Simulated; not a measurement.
**Simulated STM of Pt(111)-(2x2)-Sn, hcp site**

Wanted: filled- and empty-state images of Pt(111)-(2x2)-Sn, hcp site.

Main program and level: unnamed code; plane-wave DFT, PBE-D3(BJ), built-in PAW, in the first sound run; inputs show where later runs differ.

This is a report of a sequence of runs, with most program output left out.

**1. The starting structure**

The cell holds 17 atoms: 16 Pt and 1 Sn. Its edges and angles: a = 5.544 Å, b = 5.544 Å, c = 26.093 Å, α = 90.0°, β = 90.0°, γ = 60.0°. Vacuum lies along c.

**2. Relaxing the slab**

The structure is relaxed first, because levels and dipoles at a surface follow the positions of the outer atoms.

File input.yaml:

```yaml
crystal:
  lattice:
    - [5.5437171645, 0.0, 0.0]
    - [2.7718585823, 4.8009998959, 0.0]
    - [0.0, 0.0, 26.0926661593]
  atoms:
    - { symbol: Pt, position: [0.0, 0.0, 0.325762034] }
    - { symbol: Pt, position: [0.0, 0.5, 0.325762034] }
    - { symbol: Pt, position: [0.5, 0.0, 0.325762034] }
    - { symbol: Pt, position: [0.5, 0.5, 0.325762034] }
    - { symbol: Pt, position: [0.16666667, 0.16666667, 0.4124995502] }
    - { symbol: Pt, position: [0.16666667, 0.66666667, 0.4124995502] }
    - { symbol: Pt, position: [0.66666667, 0.16666667, 0.4124995502] }
    - { symbol: Pt, position: [0.66666667, 0.66666667, 0.4124995502] }
    - { symbol: Pt, position: [0.33333333, 0.33333333, 0.4992370665] }
    - { symbol: Pt, position: [0.33333333, 0.83333333, 0.4992370665] }
    - { symbol: Pt, position: [0.83333333, 0.33333333, 0.4992370665] }
    - { symbol: Pt, position: [0.83333333, 0.83333333, 0.4992370665] }
    - { symbol: Pt, position: [0.0, 0.0, 0.5859745828] }
    - { symbol: Pt, position: [0.0, 0.5, 0.5859745828] }
    - { symbol: Pt, position: [0.5, 0.0, 0.5859745828] }
    - { symbol: Pt, position: [0.5, 0.5, 0.5859745828] }
    - { symbol: Sn, position: [0.3333333333, 0.3333333333, 0.674237966] }
kpoints:
  mp_grid: { grid: [6, 6, 1] }
hamiltonian:
  xc: pbe
  dispersion: d3bj
scf:
  occupations: { method: fermi_dirac, width: 0.1 }
  convergence: { dr2_threshold: 1.0e-08 }
efield:
  axis: 3
  dipole_correction: true
  ramp_position: 0.97
  ramp_width: 0.06
relax:
  f_tol: 0.015
  max_steps: 90
  constraints: [{ sites: [0, 1, 2, 3, 4, 5, 6, 7] }]
output:
  write_potential: true
  write_density: true
  volumetric_format: npy
```

On the command line:

```
$ dft run input.yaml --threads 8 --pin off --max-ram 12288MiB --backend cpu --events-out ev --progress --plain --runs-dir out
```

It took 52 s on 8 threads of Arm Neoverse V2, shared host; peak memory 4.2 GiB; 6.8 min of CPU time.

Step by step:

```csv
step,energy less that of the first step (eV),largest force component (eV/Å)
1,0.0000,1.6534
2,-0.0952,1.8906
3,-0.2490,0.0398
4,-0.2494,0.0137
```

The run keeps the 6 symmetry operations that it works with, so distortions that break them were not tested.

The atoms that moved most (Å):

```csv
atom,dx,dy,dz,length
Pt14,-0.027,0.016,0.104,0.108
Pt15,0.000,-0.031,0.104,0.108
Pt16,0.027,0.016,0.104,0.108
Sn17,0.000,0.000,-0.098,0.098
Pt13,0.000,0.000,0.046,0.046
Pt9,0.000,0.000,0.023,0.023
Pt10,0.001,0.000,0.013,0.013
Pt11,0.000,0.001,0.013,0.013
```

Numbers from this step:

* energy at zero smearing: -206399.2185 eV
* work function, upper face: 4.260 eV
* work function, lower face: 5.656 eV
* dipole along the normal: 0.2054 e·Å
* step between the vacuum levels: -1.396 eV

The relaxation took 4 steps and lowered the energy by 0.25 eV; the largest force on the free atoms ends at 0.014 eV/Å.

The work function of the upper face is 4.26 eV.

**3. Images and spectra**

This step: plane-wave DFT, PBE-D3(BJ), built-in PAW; Tersoff-Hamann images.

In the Tersoff-Hamann model the current follows the density of the states between the Fermi level and the bias, at the tip's place. That density is a faint tail, so the mesh is dense, empty bands are added and converged tightly, and narrow windows give the spectrum.

File input.yaml:

```yaml
crystal:
  lattice:
    - [5.5437171645, 0.0, 0.0]
    - [2.7718585823, 4.8009998959, 0.0]
    - [0.0, 0.0, 26.0926661593]
  atoms:
    - { symbol: Pt, position: [0.0, 0.0, 0.325762034] }
    - { symbol: Pt, position: [0.0, 0.5, 0.325762034] }
    - { symbol: Pt, position: [0.5, 0.0, 0.325762034] }
    - { symbol: Pt, position: [0.5, 0.5, 0.325762034] }
    - { symbol: Pt, position: [0.1666666667, 0.1666666667, 0.4124995502] }
    - { symbol: Pt, position: [0.1666666667, 0.6666666667, 0.4124995502] }
    - { symbol: Pt, position: [0.6666666667, 0.1666666667, 0.4124995502] }
    - { symbol: Pt, position: [0.6666666667, 0.6666666667, 0.4124995502] }
    - { symbol: Pt, position: [0.3333333333, 0.3333333333, 0.5001069873] }
    - { symbol: Pt, position: [0.3335301431, 0.8332349285, 0.4997162332] }
    - { symbol: Pt, position: [0.8332349285, 0.3335301431, 0.4997162332] }
    - { symbol: Pt, position: [0.8332349285, 0.8332349285, 0.4997162332] }
    - { symbol: Pt, position: [0.0, 0.0, 0.5877267459] }
    - { symbol: Pt, position: [-0.0065429996, 0.5032714998, 0.5899451652] }
    - { symbol: Pt, position: [0.5032714998, -0.0065429996, 0.5899451652] }
    - { symbol: Pt, position: [0.5032714998, 0.5032714998, 0.5899451652] }
    - { symbol: Sn, position: [0.3333333333, 0.3333333333, 0.6704935543] }
kpoints:
  mp_grid: { grid: [12, 12, 1] }
hamiltonian:
  xc: pbe
  dispersion: d3bj
scf:
  occupations: { method: fermi_dirac, width: 0.05 }
  convergence: { dr2_threshold: 1.0e-09 }
  n_extra_bands: 33
efield:
  axis: 3
  dipole_correction: true
  ramp_position: 0.97
  ramp_width: 0.06
output:
  band_densities:
    - { e_range: [-0.2, 0] }
    - { e_range: [-0.7, 0] }
    - { e_range: [-1.5, 0] }
    - { e_range: [0, 0.2] }
    - { e_range: [0, 0.7] }
    - { e_range: [0, 1.5] }
    - { e_range: [-2.0, -1.8] }
    - { e_range: [-1.8, -1.6] }
    - { e_range: [-1.6, -1.4] }
    - { e_range: [-1.4, -1.2] }
    - { e_range: [-1.2, -1.0] }
    - { e_range: [-1.0, -0.8] }
    - { e_range: [-0.8, -0.6] }
    - { e_range: [-0.6, -0.4] }
    - { e_range: [-0.4, -0.2] }
    - { e_range: [0.2, 0.4] }
    - { e_range: [0.4, 0.6] }
    - { e_range: [0.6, 0.8] }
    - { e_range: [0.8, 1.0] }
    - { e_range: [1.0, 1.2] }
    - { e_range: [1.2, 1.4] }
    - { e_range: [1.4, 1.6] }
    - { e_range: [1.6, 1.8] }
    - { e_range: [1.8, 2.0] }
  band_residual_tolerance: 0.0001
  dos: { projected: true, e_range: [-5, 4] }
  write_potential: true
  write_density: true
  volumetric_format: npy
```

It took 63 s on 8 threads; peak memory 5.7 GiB; 8.1 min of CPU time.

Numbers from this step:

| Quantity | Value |
| --- | --- |
| energy at zero smearing | -206399.0994 eV |
| work function, upper face | 4.287 eV |
| work function, lower face | 5.677 eV |
| dipole along the normal | 0.2044 e·Å |
| decay constant at -0.2 V | 1.093 Å⁻¹ |
| decay constant at -0.7 V | 1.144 Å⁻¹ |
| decay constant at -1.5 V | 1.197 Å⁻¹ |
| decay constant at +0.2 V | 1.192 Å⁻¹ |
| decay constant at +0.7 V | 1.073 Å⁻¹ |
| decay constant at +1.5 V | 1.001 Å⁻¹ |
| step between the vacuum levels | -1.389 eV |

Tip height over the top atom over a1 and a2. Constant current at the density 4.833e-05 e/Å^3, sample bias +0.2 V.

Ten even steps from '0' (1.68 Å) to '9' (3.02 Å):
```
00001234455554432100
00001122334443322110
11111111222222221111
22322221111111111122
34444332211000011223
45555544321000001234
56666665432100001234
66777776654210001245
67788887765421001245
67889998876542111245
67889999887653211235
67889999988764321234
56789999998765421124
46789999999876432123
35678999999876532112
24567899999876542111
12456788888876542100
01345677888776543100
00124566777766542100
00012345666665432100
```
Columns: a1 from 0 to 0.95; rows upwards: a2 from 0 to 0.95.

Tip height over the top atom over a1 and a2. Constant current at the density 1.404e-05 e/Å^3, sample bias +0.7 V.

Ten even steps from '0' (3.63 Å) to '9' (4.34 Å):
```
00011233444444332110
00011122233333222111
11111111122222211111
22222221111111111122
33443332110000001123
44555443221000001223
55666655432100001234
56677766543210001234
56788887654321001234
67788988776432101234
57889999887543211234
56789999987654211124
56789999998765321123
45688999998865432123
34678999999876432112
23567889998876532111
12456788888876542111
01245667787766542100
00123456677665432100
00012345556555432100
```
Columns: a1 from 0 to 0.95; rows upwards: a2 from 0 to 0.95.

Tip height over the top atom over a1 and a2. Constant current at the density 4.952e-05 e/Å^3, sample bias +1.5 V.

Ten even steps from '0' (3.69 Å) to '9' (4.31 Å):
```
00001233444444332100
00001122233333222110
11111111122222211111
22222221111111111122
33333332110000001123
44555443221000001223
55666655432100001234
56677766543210001234
56788887654321001234
57788888775432101234
57789999877543211234
56789999987654211124
56789999998765321123
45688999998865432123
34678899998876432112
23567889998876532111
12356788888876532100
01235667777766532100
00123456677665432100
00012345555555432100
```
Columns: a1 from 0 to 0.95; rows upwards: a2 from 0 to 0.95.

Tip height over the top atom over a1 and a2. Constant current at the density 9.190e-06 e/Å^3, sample bias -0.7 V.

Ten even steps from '0' (3.48 Å) to '9' (4.37 Å):
```
00112234455554432211
11111223334443332211
22222222222222222222
33333222111111111222
44444433211000011233
45555544321000001234
56666665432100001234
66777776654210001245
67788887765421001245
67889998876542111245
67889999887653211235
67889999988764321234
56789999998765432234
46789999999876432223
45678999999876542222
34567899999876543212
23456788888876543211
12345677888776543211
01234566777766543210
00123445666665443210
```
Columns: a1 from 0 to 0.95; rows upwards: a2 from 0 to 0.95.

Density over a1 and a2. Constant height 4 Å over the top atom, sample bias +0.7 V.

Ten even steps from '0' (0.72 × 1e-5 e/Å³) to '9' (3.17 × 1e-5 e/Å³):
```
00000011222222110000
00000001111111110000
00000000000000000000
11111000000000000000
11111111000000000011
22222221100000000011
23333332210000000012
33455543321000000012
34566665432100000012
34567776543210000012
34678888764321000012
34578999875432100012
23568999986532110011
23467899987643210001
12356789987653210000
11235678887653211000
01123566776653211000
00112345565543211000
00011233444433211000
00001122333332211000
```
Columns: a1 from 0 to 0.95; rows upwards: a2 from 0 to 0.95.

The local density of states 4 A over the top atom by energy, zero at the Fermi level; values in e/(Å³ eV):

```csv
energy (eV),mean over the cell,over Sn (atom 17),over Pt (atom 13)
-1.90,7.0e-6,2.4e-5,1.1e-6
-1.70,7.1e-6,2.0e-5,2.7e-6
-1.50,7.3e-6,2.0e-5,2.9e-6
-1.30,1.6e-5,4.5e-5,5.7e-6
-1.10,1.6e-5,4.5e-5,5.8e-6
-0.90,1.1e-5,3.0e-5,3.6e-6
-0.70,1.6e-5,4.5e-5,5.5e-6
-0.50,9.8e-6,2.5e-5,3.9e-6
-0.30,1.4e-5,4.0e-5,6.2e-6
-0.10,1.5e-5,3.9e-5,6.9e-6
0.10,7.4e-6,2.0e-5,2.8e-6
0.30,3.2e-5,7.4e-5,1.6e-5
0.50,1.5e-5,3.1e-5,1.0e-5
0.70,1.9e-5,4.0e-5,9.6e-6
0.90,3.4e-5,6.8e-5,2.2e-5
1.10,6.2e-5,1.3e-4,3.7e-5
1.30,7.2e-5,1.3e-4,4.2e-5
1.50,2.9e-5,4.3e-5,2.8e-5
1.70,3.4e-5,3.2e-5,2.5e-5
1.90,6.2e-5,1.2e-4,3.6e-5
```

States from -1.5 to 0 eV. Table of planar mean of the window's density by height over the top atom:

```csv
height over the top atom (Å),planar mean of the window's density (e/Å³)
1.50,0.00612
1.75,0.00372
2.00,0.00218
2.25,0.00125
2.50,7.1e-4
2.75,4.0e-4
3.00,2.2e-4
3.25,1.2e-4
3.50,6.8e-5
3.75,3.7e-5
4.00,2.1e-5
4.25,1.1e-5
4.50,6.2e-6
4.75,3.4e-6
5.00,1.9e-6
5.25,1.0e-6
5.50,5.6e-7
5.75,3.1e-7
6.00,1.7e-7
6.25,9.3e-8
6.50,5.1e-8
6.75,2.8e-8
7.00,1.6e-8
```

Projected DOS per atom over height of the atomic layer and energy from the Fermi level. Layers: Pt4 Pt4 Pt4 Pt4 Sn from below.

Ten even steps from '_' (0.12 states/eV) to '@' (2.55 states/eV), each cell a mean:
```
________..
________..
________::
________--
________==
________==
______..==
________::
::......::
**##**--..
**##**==..
++--====..
##====##::
##==++**::
**--==**::
++--==**..
##----++..
@@%%##@@::
******##__
==++++++__
--++++==__
========__
```
Columns: height of the atomic layer (Å) from 8.5 to 17.5; rows upwards: energy from the Fermi level (eV) from -4.97 to 3.92.

Band density in the ca plane at fractional y = 0.333, with atoms of Pt and Sn within 0.2 Å of it.

Ten steps, logarithmic in the rise over the least value, from '0' (0.00 Å⁻³) to '9' (0.17 Å⁻³), each cell a mean:
```
44312345424788863234432100000000000000000000
22100122136999984112211000000000000000000000
11100111137999984111111000000000000000000000
33211234325899874123321100000000000000000000
55423566522577642245532100000000000000000000
76524787631244321356643110000000000000000000
76524776531234321356643211111100000000000000
55412556523577642245432111222110000000000000
33211233225899973123221111133210000000000000
11100111136999984111111022123210000000000000
22100122226999984112111011123210000000000000
44312445424788863234322111232210000000000000
66423676532455531356542211222100000000000000
76524787631233211356643211111000000000000000
66523676531455531356642110000000000000000000
```
Columns run along c (16.0 Å, from fractional 0.32 to 0.94 of the cell), rows up along a (5.5 Å). Atoms in or near the plane, at fractional coordinates: Pt at (0.50, 0.33), Pt at (0.50, 0.83), Sn at (0.67, 0.33).

Band density in the ca plane at fractional y = 0.333, with atoms of Pt and Sn within 0.2 Å of it.

Ten steps, logarithmic in the rise over the least value, from '0' (0.00 Å⁻³) to '9' (0.44 Å⁻³), each cell a mean:
```
54312455424788863244432210000000000000000000
22211222126999974222221110000000000000000000
22101121136999984112111100000000000000000000
33212344325899974233322110000000000000000000
65423566533677652345543211000000000000000000
77524787641244321466653221111000000000000000
77534777641344321466653322222100000000000000
65423566533677752345543222333210000000000000
43211333225899973123322112233210000000000000
22101121126999984111111133234321000000000000
22211222226999974122222122233311000000000000
54322455424788863234432212333210000000000000
76424677632456531356643322332110000000000000
77534787641233321467653322221100000000000000
76524677632455532356653211110000000000000000
```
Columns run along c (16.0 Å, from fractional 0.32 to 0.94 of the cell), rows up along a (5.5 Å). Atoms in or near the plane, at fractional coordinates: Pt at (0.50, 0.33), Pt at (0.50, 0.83), Sn at (0.67, 0.33).

Band density in the ca plane at fractional y = 0.333, with atoms of Pt and Sn within 0.2 Å of it.

Values in Å⁻³, 8 rows by 16 columns, each cell a mean:
```
0.06 0.02 0.05 0.05 0.52 0.32 0.03 0.05 0.02 0.00 0.00 0.00 0.00 0.00 0.00 0.00
0.03 0.01 0.03 0.06 0.65 0.40 0.02 0.03 0.01 0.00 0.00 0.00 0.00 0.00 0.00 0.00
0.15 0.05 0.18 0.06 0.19 0.11 0.08 0.12 0.03 0.01 0.00 0.00 0.00 0.00 0.00 0.00
0.21 0.06 0.24 0.07 0.07 0.05 0.12 0.17 0.04 0.03 0.02 0.00 0.00 0.00 0.00 0.00
0.06 0.02 0.05 0.05 0.53 0.33 0.03 0.04 0.02 0.04 0.05 0.01 0.00 0.00 0.00 0.00
0.03 0.01 0.03 0.05 0.66 0.41 0.02 0.02 0.02 0.03 0.06 0.01 0.00 0.00 0.00 0.00
0.15 0.05 0.18 0.06 0.20 0.12 0.08 0.11 0.04 0.04 0.03 0.00 0.00 0.00 0.00 0.00
0.21 0.06 0.25 0.07 0.07 0.04 0.12 0.17 0.04 0.02 0.01 0.00 0.00 0.00 0.00 0.00
```
Columns run along c (16.0 Å, from fractional 0.32 to 0.94 of the cell), rows up along a (5.5 Å). Atoms in or near the plane, at fractional coordinates: Pt at (0.50, 0.33), Pt at (0.50, 0.83), Sn at (0.67, 0.33).

By hand: a state at energy E under a flat barrier decays with κ = 0.512 √(barrier in eV) Å⁻¹. For the window at +0.2 V the mean barrier is 4.29 − (+0.10) = 4.19 eV, so κ = 1.05 Å⁻¹ for states at the zone centre; the fit gives 1.19 Å⁻¹. It is larger, as for states with momentum along the surface, which decay faster.

Over the biases and setpoints the corrugation runs from 0.63 to 1.5 Å.

**4. Another functional: hamiltonian.xc = "lda"**

This step: plane-wave DFT, LDA, built-in PAW; Tersoff-Hamann images, but for the change named below.

The geometry is kept and the functional is LDA; other changes against the main runs: but for the change named below files and no dispersion term, which doesn't act on the electrons.

input.yaml, the sections that differ from step 3:

```yaml
hamiltonian:
  xc: lda
output:
  band_densities: [{ e_range: [-0.7, 0] }, { e_range: [0, 0.7] }]
  write_potential: true
  write_density: true
  volumetric_format: npy
# crystal, kpoints, scf, efield: as in step 3
```

Wall time 58 s (8 threads); peak memory 5.7 GiB.

This step gave:

```
energy at zero smearing        : -201794.2344 eV
work function, upper face      : 4.542 eV
work function, lower face      : 6.064 eV
dipole along the normal        : 0.2239 e·Å
decay constant at -0.7 V       : 1.190 Å⁻¹
decay constant at +0.7 V       : 1.120 Å⁻¹
step between the vacuum levels : -1.522 eV
```

Tip height over the top atom over a1 and a2. Constant current at the density 3.059e-04 e/Å^3, sample bias +0.7 V.

Ten even steps from '0' (1.64 Å) to '9' (3.02 Å):
```
00001234455554432100
00001122334443322110
11111111222222221111
23332221111111111122
34444332210000001223
45555544321000001234
56666665432100001234
66777776654210001245
67788887765421001245
67889998876542101245
67899999987653211235
67899999998764321234
56789999998765421124
46789999999876432123
35678999999876532112
24567899999876542111
13456788998876543100
01345677888776543100
00134566777766543100
00012345666665432100
```
Columns: a1 from 0 to 0.95; rows upwards: a2 from 0 to 0.95.

The work function comes to 4.54 eV, +0.25 eV from the first level.

**5. Another functional: hamiltonian.xc = "rpbe"**

This step: plane-wave DFT, RPBE, built-in PAW; Tersoff-Hamann images, but for the change named below.

The geometry is kept and the functional is RPBE; other changes against the main runs: but for the change named below files and no dispersion term, which doesn't act on the electrons.

Edit input.yaml of step 4 so:

```diff
@@ -26,3 +26,3 @@
 hamiltonian:
-  xc: lda
+  xc: rpbe
 scf:
```

Run time: 58 s. Hardware: 8 threads; peak memory 5.7 GiB; 7.6 min of CPU time.

Numbers from this step:

* energy at zero smearing: -206618.7258 eV
* work function, upper face: 4.190 eV
* work function, lower face: 5.513 eV
* dipole along the normal: 0.1946 e·Å
* decay constant at -0.7 V: 1.122 Å⁻¹
* decay constant at +0.7 V: 1.049 Å⁻¹
* step between the vacuum levels: -1.323 eV

The work function comes to 4.19 eV, -0.10 eV from the first level.

**6. A changed input**

This step: plane-wave DFT, PBE-D3(BJ), built-in PAW; Tersoff-Hamann images.

A run with a changed input: it repeats the earlier run that gave the images with kpoints.mp_grid.grid from [12, 12, 1] to [3, 3, 1]; its output block differs too.

Edit input.yaml of step 5 so:

```diff
@@ -24,5 +24,6 @@
 kpoints:
-  mp_grid: { grid: [12, 12, 1] }
+  mp_grid: { grid: [3, 3, 1] }
 hamiltonian:
-  xc: rpbe
+  xc: pbe
+  dispersion: d3bj
 scf:
```

Run time: 9.3 s. Hardware: 8 threads; peak memory 1.9 GiB; 69 s of CPU time.

```csv
quantity,this run,earlier run,difference
"work function, upper face (eV)",4.314,4.287,0.027
"work function, lower face (eV)",5.661,5.677,-0.015
dipole along the normal (e·Å),0.1981,0.2044,-0.0062
decay constant at -0.7 V (Å⁻¹),1.142,1.144,-0.0021
decay constant at +0.7 V (Å⁻¹),1.050,1.073,-0.023
"corrugation at +0.7 V, setpoint from 2.5 Å (Å)",1.233,1.535,-0.30
```

What moves beyond 0.01 in its unit (for the dipole 0.5 % and 5e-5 e·Å, for corrugations under 0.1 Å a tenth of their size): corrugation at +0.7 V, setpoint from 2.5 Å (-0.302 Å), dipole along the normal (-0.00625 e·Å), work function, upper face (+0.0272 eV), decay constant at +0.7 V (-0.0225 Å⁻¹) and work function, lower face (-0.0153 eV).

The change shows in the results, which are not taken further.

(Part 1 of 2 ends here.)

[Logs are printed without paths, hosts, clocks, repeated set-up lines and the standing remarks that a program may print on its own settings, such as how far it seeks lower states.]

[Hosts, paths, dates, database ids (printed as entryN), source tags and the programs' standing remarks are cut or masked in the printed files.]
